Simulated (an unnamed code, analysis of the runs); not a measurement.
# Transmission past a defect: (2,2) C nanotube, NO placed on top of one C, part 2 of 2

Aim: how much does this defect scatter, and at which energies?

unnamed code; DFT PBE, plane waves, PAW; relaxation of a wire's period (the session's first sound run).

So far. Step 3 (The wire at its relaxed period): At the computed energy nearest the Fermi level there are 2 channels a spin. Step 4 (Relaxation of the scattering region): The largest force component on a free atom ends at 0.044 eV/Å, under the limit of 0.07. N ends nearest to O at 1.21 Å and C at 1.52 Å.

## 5. Transmission between the leads

This step: DFT PBE, plane waves, PAW; transmission of a junction in a wire (unnamed code).

The cell is now read as a scatterer between two semi-infinite leads, named by two sites one period apart. The scattering states in its self-consistent potential are matched to the leads' states at each energy. One point across is taken, as for a wire in vacuum.

Contents of input.yaml:

```yaml
crystal:
  lattice:
    - [9.512, 0.0, 0.0]
    - [0.0, 9.512, 0.0]
    - [0.0, 0.0, 23.241624588]
  atoms:
    - { symbol: C, position: [0.620001145, 0.586690418, 0.0] }
    - { symbol: C, position: [0.636341847, 0.442004633, 0.0] }
    - { symbol: C, position: [0.413309582, 0.620001145, 0.055555556] }
    - { symbol: C, position: [0.557995367, 0.636341847, 0.055555556] }
    - { symbol: C, position: [0.442004633, 0.363658153, 0.055555556] }
    - { symbol: C, position: [0.586690418, 0.379998855, 0.055555556] }
    - { symbol: C, position: [0.363658153, 0.557995367, 0.0] }
    - { symbol: C, position: [0.379998855, 0.413309582, 0.0] }
    - { symbol: C, position: [0.620001145, 0.586690418, 0.111111111] }
    - { symbol: C, position: [0.636341847, 0.442004633, 0.111111111] }
    - { symbol: C, position: [0.413309582, 0.620001145, 0.166666667] }
    - { symbol: C, position: [0.557995367, 0.636341847, 0.166666667] }
    - { symbol: C, position: [0.442004633, 0.363658153, 0.166666667] }
    - { symbol: C, position: [0.586690418, 0.379998855, 0.166666667] }
    - { symbol: C, position: [0.363658153, 0.557995367, 0.111111111] }
    - { symbol: C, position: [0.379998855, 0.413309582, 0.111111111] }
    - { symbol: C, position: [0.620001145, 0.586690418, 0.222222222] }
    - { symbol: C, position: [0.636341847, 0.442004633, 0.222222222] }
    - { symbol: C, position: [0.413309582, 0.620001145, 0.277777778] }
    - { symbol: C, position: [0.557995367, 0.636341847, 0.277777778] }
    - { symbol: C, position: [0.442004633, 0.363658153, 0.277777778] }
    - { symbol: C, position: [0.586690418, 0.379998855, 0.277777778] }
    - { symbol: C, position: [0.363658153, 0.557995367, 0.222222222] }
    - { symbol: C, position: [0.379998855, 0.413309582, 0.222222222] }
    - { symbol: C, position: [0.6198364185, 0.5870162308, 0.3338339491] }
    - { symbol: C, position: [0.6354183058, 0.4424338652, 0.333967696] }
    - { symbol: C, position: [0.4125809533, 0.6184462973, 0.3901946507] }
    - { symbol: C, position: [0.5582193286, 0.6365109366, 0.390257049] }
    - { symbol: C, position: [0.4417127244, 0.3625528968, 0.3896997801] }
    - { symbol: C, position: [0.5859072422, 0.3820536523, 0.3901739129] }
    - { symbol: C, position: [0.3642796893, 0.5573587016, 0.3340804075] }
    - { symbol: C, position: [0.3800903797, 0.41228326, 0.3337557243] }
    - { symbol: C, position: [0.6218300783, 0.5924949502, 0.4455159988] }
    - { symbol: C, position: [0.6345876103, 0.4436032377, 0.4464011307] }
    - { symbol: C, position: [0.4127954321, 0.6193671589, 0.5003648554] }
    - { symbol: C, position: [0.5589936954, 0.6430713305, 0.5004351748] }
    - { symbol: C, position: [0.4308550472, 0.3408731564, 0.5005738171] }
    - { symbol: C, position: [0.5969534294, 0.3773262705, 0.500498] }
    - { symbol: C, position: [0.3645956821, 0.5562366771, 0.4457051047] }
    - { symbol: C, position: [0.3785795318, 0.4102827756, 0.445535148] }
    - { symbol: C, position: [0.6226751373, 0.5936103553, 0.5551529673] }
    - { symbol: C, position: [0.6350516636, 0.443208269, 0.5542495892] }
    - { symbol: C, position: [0.4126758467, 0.6195299137, 0.6106931659] }
    - { symbol: C, position: [0.5587471351, 0.6365993673, 0.6104092734] }
    - { symbol: C, position: [0.4409777388, 0.3630596526, 0.6109244487] }
    - { symbol: C, position: [0.5860532358, 0.3817467902, 0.6103837861] }
    - { symbol: C, position: [0.3646024238, 0.5572540903, 0.555223378] }
    - { symbol: C, position: [0.3785524133, 0.4116675134, 0.5552942964] }
    - { symbol: C, position: [0.620001145, 0.586690418, 0.666666667] }
    - { symbol: C, position: [0.636341847, 0.442004633, 0.666666667] }
    - { symbol: C, position: [0.413309582, 0.620001145, 0.722222222] }
    - { symbol: C, position: [0.557995367, 0.636341847, 0.722222222] }
    - { symbol: C, position: [0.442004633, 0.363658153, 0.722222222] }
    - { symbol: C, position: [0.586690418, 0.379998855, 0.722222222] }
    - { symbol: C, position: [0.363658153, 0.557995367, 0.666666667] }
    - { symbol: C, position: [0.379998855, 0.413309582, 0.666666667] }
    - { symbol: C, position: [0.620001145, 0.586690418, 0.777777778] }
    - { symbol: C, position: [0.636341847, 0.442004633, 0.777777778] }
    - { symbol: C, position: [0.413309582, 0.620001145, 0.833333333] }
    - { symbol: C, position: [0.557995367, 0.636341847, 0.833333333] }
    - { symbol: C, position: [0.442004633, 0.363658153, 0.833333333] }
    - { symbol: C, position: [0.586690418, 0.379998855, 0.833333333] }
    - { symbol: C, position: [0.363658153, 0.557995367, 0.777777778] }
    - { symbol: C, position: [0.379998855, 0.413309582, 0.777777778] }
    - { symbol: C, position: [0.620001145, 0.586690418, 0.888888889] }
    - { symbol: C, position: [0.636341847, 0.442004633, 0.888888889] }
    - { symbol: C, position: [0.413309582, 0.620001145, 0.944444444] }
    - { symbol: C, position: [0.557995367, 0.636341847, 0.944444444] }
    - { symbol: C, position: [0.442004633, 0.363658153, 0.944444444] }
    - { symbol: C, position: [0.586690418, 0.379998855, 0.944444444] }
    - { symbol: C, position: [0.363658153, 0.557995367, 0.888888889] }
    - { symbol: C, position: [0.379998855, 0.413309582, 0.888888889] }
    - { symbol: "N", position: [0.4131087275, 0.182661652, 0.4974938365] }
    - { symbol: O, position: [0.3722217113, 0.1298117463, 0.5419499641] }
kpoints:
  mp_grid: { grid: [1, 1, 4] }
scf:
  occupations: { method: fermi_dirac, width: 0.05 }
hamiltonian:
  xc: pbe
output:
  transmission:
    e_range: [-1.5, 1.5]
    de: 0.05
    kmesh: [1, 1]
    reduced_basis: true
    leads: [[64, 0]]
  dos: { projected: true, e_range: [-4, 3] }
  write_potential: true
  write_density: true
  volumetric_format: npy
  elf: true
basis:
  ecutwfc: "340 eV"
```

On the command line:

```
> dft run input.yaml --threads 8 --pin off --max-ram 16384MiB --backend cpu --events-out ev --progress --plain --runs-dir out
```

Elapsed: 5 min, on 8 threads of Arm Neoverse V1, shared host; peak memory 5.6 GiB; 33 min of CPU time.

This step gave:

| Quantity | Value |
| --- | --- |
| energy at zero smearing | -18936.8657 eV |
| transmission at the energy nearest the Fermi level, one spin | 0.7350 |
| step of the lead's Hamiltonian | 26.5 meV |

The transmission, one spin by energy, zero at the Fermi level:

energy (eV), transmission, one spin and a bar:
```
    -1.50       0.97 ########
    -1.35       0.99 ########
    -1.20       0.99 ########
    -1.05       0.92 #######
    -0.95       0.55 ###
    -0.80       0.26 
    -0.65       0.66 #####
    -0.50       0.76 ######
    -0.35       0.81 ######
    -0.20       1.07 #########
    -0.05       0.36 #
     0.00       0.73 #####
     0.05       1.62 ###############
     0.20       1.31 ############
     0.35       1.80 #################
     0.40       1.80 #################
     0.50       1.65 ################
     0.65       1.55 ###############
     0.80       1.74 #################
     0.95       1.76 #################
     1.05       1.96 ###################
     1.20       2.44 #########################
     1.35       2.79 #############################
     1.50       2.91 ##############################
```

Table of open channels of the lead, one spin by energy, zero at the Fermi level:

```tsv
energy (eV)	open channels of the lead, one spin
-1.50	1
-1.40	1
-1.35	1
-1.25	1
-1.20	1
-1.10	1
-1.00	1
-0.95	1
-0.85	1
-0.75	1
-0.70	1
-0.60	1
-0.55	1
-0.45	1
-0.35	1
-0.30	1
-0.20	2
-0.10	2
-0.05	2
0.00	2
0.05	2
0.10	2
0.20	2
0.30	2
0.35	2
0.45	2
0.55	2
0.60	2
0.70	2
0.75	3
0.85	3
0.95	3
1.00	3
1.10	3
1.20	3
1.25	3
1.35	3
1.40	3
1.50	3
```

Projected DOS an atom over height of the atomic layer and energy from the Fermi level.  broadened by a Gaussian of 0.15 eV, since few k-points sample the long cell.

Values in states/eV, 12 rows by 16 columns, each cell a mean:
```
0.207 0.211 0.194 0.202 0.228 0.237 0.257 0.310 0.225 0.264 0.237 0.225 0.217 0.198 0.200 0.215
0.236 0.250 0.268 0.266 0.254 0.205 0.188 0.238 0.447 0.330 0.212 0.242 0.266 0.264 0.261 0.248
0.190 0.175 0.177 0.163 0.155 0.145 0.159 0.268 0.465 0.318 0.165 0.154 0.156 0.169 0.180 0.175
0.291 0.294 0.277 0.281 0.275 0.271 0.201 0.264 0.248 0.271 0.221 0.271 0.282 0.282 0.274 0.293
0.065 0.076 0.089 0.083 0.087 0.114 0.118 0.064 0.146 0.121 0.107 0.101 0.081 0.082 0.090 0.078
0.054 0.040 0.036 0.050 0.044 0.047 0.077 0.054 0.222 0.188 0.075 0.051 0.047 0.049 0.039 0.037
0.056 0.061 0.061 0.057 0.067 0.064 0.082 0.067 0.146 0.118 0.075 0.061 0.062 0.054 0.059 0.061
0.217 0.228 0.223 0.228 0.222 0.243 0.191 0.217 0.255 0.229 0.185 0.216 0.222 0.231 0.227 0.234
0.235 0.222 0.223 0.206 0.250 0.241 0.205 0.221 0.155 0.201 0.210 0.244 0.242 0.212 0.216 0.219
0.282 0.285 0.287 0.288 0.258 0.276 0.345 0.268 0.156 0.250 0.320 0.249 0.259 0.293 0.287 0.278
0.322 0.317 0.320 0.352 0.385 0.389 0.428 0.310 0.169 0.272 0.414 0.382 0.357 0.330 0.328 0.329
0.508 0.514 0.514 0.489 0.448 0.410 0.357 0.541 0.309 0.460 0.398 0.462 0.479 0.501 0.509 0.509
```
Columns: height of the atomic layer (Å) from 0 to 22.0 (not evenly spaced); rows upwards: energy from the Fermi level (eV) from -3.98 to 1.47.

Valence density in the cb plane at fractional x = 0.364, with atoms of C and O within 0.2 Å of it. It is the smooth field of the valence electrons, not physical close to the nuclei.

Values in e/Å³, 13 rows by 16 columns, each cell a mean:
```
0.0 0.0 0.0 0.0 0.0 0.0 0.0 0.0 0.0 0.0 0.0 0.0 0.0 0.0 0.0 0.0
0.0 0.0 0.0 0.0 0.0 0.0 0.0 0.0 0.0 0.0 0.0 0.0 0.0 0.0 0.0 0.0
0.0 0.0 0.0 0.0 0.0 0.0 0.0 0.0 0.0 0.0 0.0 0.0 0.0 0.0 0.0 0.0
0.1 0.2 0.1 0.2 0.1 0.1 0.2 0.1 0.2 0.1 0.1 0.2 0.1 0.1 0.2 0.1
0.8 1.0 0.7 1.0 0.8 0.7 1.0 0.7 0.9 0.8 0.7 1.0 0.7 0.9 0.9 0.7
1.4 1.0 1.7 1.0 1.4 1.5 1.0 1.7 1.1 1.3 1.6 0.9 1.6 1.2 1.2 1.7
0.9 0.4 1.6 0.4 1.0 1.2 0.3 1.5 0.5 0.8 1.3 0.3 1.5 0.6 0.6 1.5
1.1 0.7 1.6 0.7 1.2 1.3 0.6 1.6 0.8 1.0 1.4 0.6 1.5 0.9 0.9 1.5
0.6 0.5 0.7 0.5 0.6 0.6 0.6 0.7 0.8 0.8 0.7 0.6 0.6 0.6 0.6 0.6
0.1 0.1 0.1 0.1 0.1 0.1 0.1 0.1 0.6 0.4 0.1 0.1 0.1 0.1 0.1 0.1
0.0 0.0 0.0 0.0 0.0 0.0 0.0 0.1 1.2 2.5 1.1 0.0 0.0 0.0 0.0 0.0
0.0 0.0 0.0 0.0 0.0 0.0 0.0 0.0 0.4 3.3 1.7 0.0 0.0 0.0 0.0 0.0
0.0 0.0 0.0 0.0 0.0 0.0 0.0 0.0 0.0 0.3 0.2 0.0 0.0 0.0 0.0 0.0
```
Columns run along c (16.0 Å, from fractional 0.13 to 0.82 of the cell), rows up along b (9.5 Å). Atoms in or near the plane, at fractional coordinates: C at (0.22, 0.56), C at (0.22, 0.41), C at (0.33, 0.56), C at (0.33, 0.41), C at (0.45, 0.56), C at (0.45, 0.41), C at (0.56, 0.56), C at (0.56, 0.41), C at (0.67, 0.56), C at (0.67, 0.41), C at (0.78, 0.56), C at (0.78, 0.41), O at (0.54, 0.13).

Electrostatic potential energy in the cb plane at fractional x = 0.364, with atoms of C and O within 0.2 Å of it. With pseudopotentials it is smooth inside the atoms' cores, unlike the true potential.

Ten even steps from '0' (-57 eV) to '9' (4 eV), each cell a mean:
```
99999999999999999999999999999999999999999999
99999999999999999999999999999999999999999999
99999999999999999999999999999999999999999999
99999999999999999999999999999999999999999999
99999999999999999999999999999999999999999999
99999999999999999999999999999999999999999999
99999999999999999999999999999999999999999999
78999877899987789998778999877899987789999778
37877733787774368777436877743687774368777536
46313644641264464126446412644641265465126546
76101677720067772005777200677720057773005777
88424888852478885237888523788862378886237898
98645899864589986458998645889864578987457898
87201788720178873006887300688830068883005888
77302777730277773016777301677740167774016778
78767887876788787668667767887886788788678878
99999999999999899998778999998999999899999989
99999999999999999999888999999999999999999999
99999999999999999998557899999999999999999999
99999999999999999997324348999999999999999999
99999999999999999998653016999999999999999999
99999999999999999999985237999999999999999999
99999999999999999999999889999999999999999999
99999999999999999999999999999999999999999999
```
Columns run along c (16.0 Å, from fractional 0.18 to 0.87 of the cell; values clipped at the 3rd and 97th percentile), rows up along b (9.5 Å). Atoms in or near the plane, at fractional coordinates: C at (0.22, 0.56), C at (0.22, 0.41), C at (0.33, 0.56), C at (0.33, 0.41), C at (0.45, 0.56), C at (0.45, 0.41), C at (0.56, 0.56), C at (0.56, 0.41), C at (0.67, 0.56), C at (0.67, 0.41), C at (0.78, 0.56), C at (0.78, 0.41), O at (0.54, 0.13).

ELF in the cb plane at fractional x = 0.364, with atoms of C and O within 0.2 Å of it. It is the smooth field of the valence electrons, not physical close to the nuclei.

Ten even steps from '0' (0.00) to '9' (0.91), each cell a mean:
```
00000000000000000000000002553100000000000000
00000000000000000000000000000000000000000000
00000000000000000000000000000000000000000000
00110000011100001110000000000001000001110000
01332000134200002430000221000023200002431000
02564100256410014651001454100156410014652001
14776201477630136763113676301367631136763103
47777534678763367876336777633678763367876436
89768967986897798689779868977986897798689779
79869946986995698699569969956996995599689659
37657613765771277577227757712775772277577216
75213677521367752126776313677621257762125776
84102698510269851026996202698620268862015896
46436623653562365356336535633653563365356326
69768845976884588688448868844886885488688548
88778878877887788688778768877886887788688778
56666545666665566665434565433566665566666546
13454211345421134541002574100023421124542112
01231000123200012210036765466300100002321000
00110000011000000000389868799820000001110000
00000000000000000000599867569840000000000000
00000000000000000001677537899730000000000000
00000000000000000000332117998510000000000000
00000000000000000000000005886300000000000000
```
Columns run along c (16.0 Å, from fractional 0.13 to 0.82 of the cell), rows up along b (9.5 Å). Atoms in or near the plane, at fractional coordinates: C at (0.22, 0.56), C at (0.22, 0.41), C at (0.33, 0.56), C at (0.33, 0.41), C at (0.45, 0.56), C at (0.45, 0.41), C at (0.56, 0.56), C at (0.56, 0.41), C at (0.67, 0.56), C at (0.67, 0.41), C at (0.78, 0.56), C at (0.78, 0.41), O at (0.54, 0.13).

The transmission at the computed energy nearest the Fermi level is 0.735, with 2 channels a spin open in the lead. The lead's Hamiltonian steps by 26.5 meV, which the program calls too much for a lead.

## 6. Conductance and thermopower from T(E)

This step: Landauer integrals over the computed T(E), interpolated linearly between its energies (analysis of the runs above).

Conductance and thermopower are moments of T(E) over the thermal window.

Numbers from this step:

* conductance at 300 K, interpolated from T(E): 0.8690 G₀

T(E) held rigid; rough near sharp steps of T(E). Table of conductance at 300 K by shift of the leads' level:

```tsv
shift of the leads' level (eV)	conductance at 300 K (G₀)
-1.150	0.977
-1.100	0.949
-1.050	0.885
-0.950	0.510
-0.900	0.255
-0.850	0.166
-0.800	0.273
-0.700	0.564
-0.650	0.648
-0.600	0.700
-0.550	0.734
-0.450	0.774
-0.400	0.794
-0.350	0.833
-0.300	0.913
-0.200	1.02
-0.150	0.944
-0.100	0.770
-0.050	0.655
0.050	1.15
0.100	1.10
0.150	1.11
0.200	1.30
0.300	1.69
0.350	1.77
0.400	1.77
0.450	1.72
0.550	1.40
0.600	1.30
0.650	1.48
0.700	1.69
0.800	1.74
0.850	1.73
0.900	1.74
0.950	1.78
1.050	1.98
1.100	2.12
1.150	2.28
```

The two levels move by half the bias each and T(E) is held rigid. The current from the zero-bias T(E) by bias:

```tsv
bias (V)	current from the zero-bias T(E) (μA)
0.000	0
0.100	6.84
0.200	14.0
0.300	21.5
0.400	30.0
0.500	39.4
0.600	49.4
0.700	59.5
0.800	69.5
0.900	79.3
1.000	88.8
1.100	97.5
1.200	105
1.300	113
1.400	122
1.500	131
1.600	139
1.700	146
1.800	154
1.900	162
2.000	171
```

## 7. A repeat with changed settings

This step: DFT RPBE, plane waves, PAW; channels and complex bands of a perfect wire; changed: scf.occupations.method = "gaussian", scf.occupations.width = 0.15, hamiltonian.xc = "rpbe" (unnamed code).

System of this step: (2,2) C nanotube. The cell holds 8 atoms: 8 C. Its edges and angles: a = 9.512 Å, b = 9.512 Å, c = 2.582 Å, α = 90.0°, β = 90.0°, γ = 90.0°. Vacuum lies along a and b. The structure's axis is c.

The atoms of the run on the perfect lead are kept and the input is varied, to see whether the result depends on it.

Contents of input.yaml:

```yaml
crystal:
  lattice:
    - [9.512, 0.0, 0.0]
    - [0.0, 9.512, 0.0]
    - [0.0, 0.0, 2.582402732]
  atoms:
    - { symbol: C, position: [0.620001145, 0.586690418, 0.0] }
    - { symbol: C, position: [0.636341847, 0.442004633, 0.0] }
    - { symbol: C, position: [0.413309582, 0.620001145, 0.5] }
    - { symbol: C, position: [0.557995367, 0.636341847, 0.5] }
    - { symbol: C, position: [0.442004633, 0.363658153, 0.5] }
    - { symbol: C, position: [0.586690418, 0.379998855, 0.5] }
    - { symbol: C, position: [0.363658153, 0.557995367, 0.0] }
    - { symbol: C, position: [0.379998855, 0.413309582, 0.0] }
kpoints:
  mp_grid: { grid: [1, 1, 31] }
scf:
  occupations: { method: gaussian, width: 0.15 }
hamiltonian:
  xc: rpbe
output:
  transmission:
    e_range: [-1.5, 1.5]
    de: 0.05
    kmesh: [1, 1]
    reduced_basis: true
    leads: [[0, 0]]
basis:
  ecutwfc: "340 eV"
```

The job ended after 79 s (8 threads; peak memory 4.4 GiB; 9.7 min of CPU time).

Numbers from this step:

```yaml
energy_at_zero_smearing: -2009.2277 eV
```

Table of open channels of the lead, one spin by energy, zero at the Fermi level:

```tsv
energy (eV)	open channels of the lead, one spin
-1.50	1
-1.40	1
-1.30	1
-1.20	1
-1.10	1
-1.00	1
-0.90	1
-0.80	1
-0.65	1
-0.55	1
-0.45	1
-0.35	1
-0.25	2
-0.15	2
-0.05	2
0.00	2
0.05	2
0.15	2
0.25	2
0.35	2
0.45	2
0.55	2
0.65	2
0.80	3
0.90	3
1.00	3
1.10	3
1.20	3
1.30	3
1.40	3
1.50	3
```

It took 79 s against 79 s for the run it varies.

The channels at the energy nearest the Fermi level, one spin stays within 0.2 % plus 0.001 of the run it varies.

## 8. Summary of results

- conductance, NO placed on top of one C: 0.869 G₀

In words: Summed over the computed window, 71 % of the lead's open channels pass the defect; the conductance at 300 K is 0.869 G₀. The energy step of 0.05 eV was too wide for the program's own thermal average, so the values at 300 K come from a linear interpolation of T(E) and are rough where T(E) is steep. Transport is coherent and elastic here: the atoms are frozen, so scattering by vibrations plays no part. Adsorbates are named by the site where they were placed; the distances after each relaxation show where they ended. The free region is short: held atoms still bear up to 0.5 eV/Å after a relaxation. In 1 run the program finds the step of the lead's Hamiltonian too large, so longer leads may change the transmission. The adsorbed O moved by 1.3 Å in the relaxation, so the site named is where it was put. A cutoff under the files' recommended one was taken to save time; its effect on T(E) was not tested here. A cell with an odd number of electrons ran without spin; a level of the scatterer near the Fermi level could split if spin were allowed.

[Logs are printed without paths, hosts, clocks, repeated set-up lines and the standing remarks that a program may print on its own settings, such as how far it seeks lower states.]

[Hosts, paths, dates, database ids (printed as entryN), source tags and the programs' standing remarks are cut or masked in the printed files.]
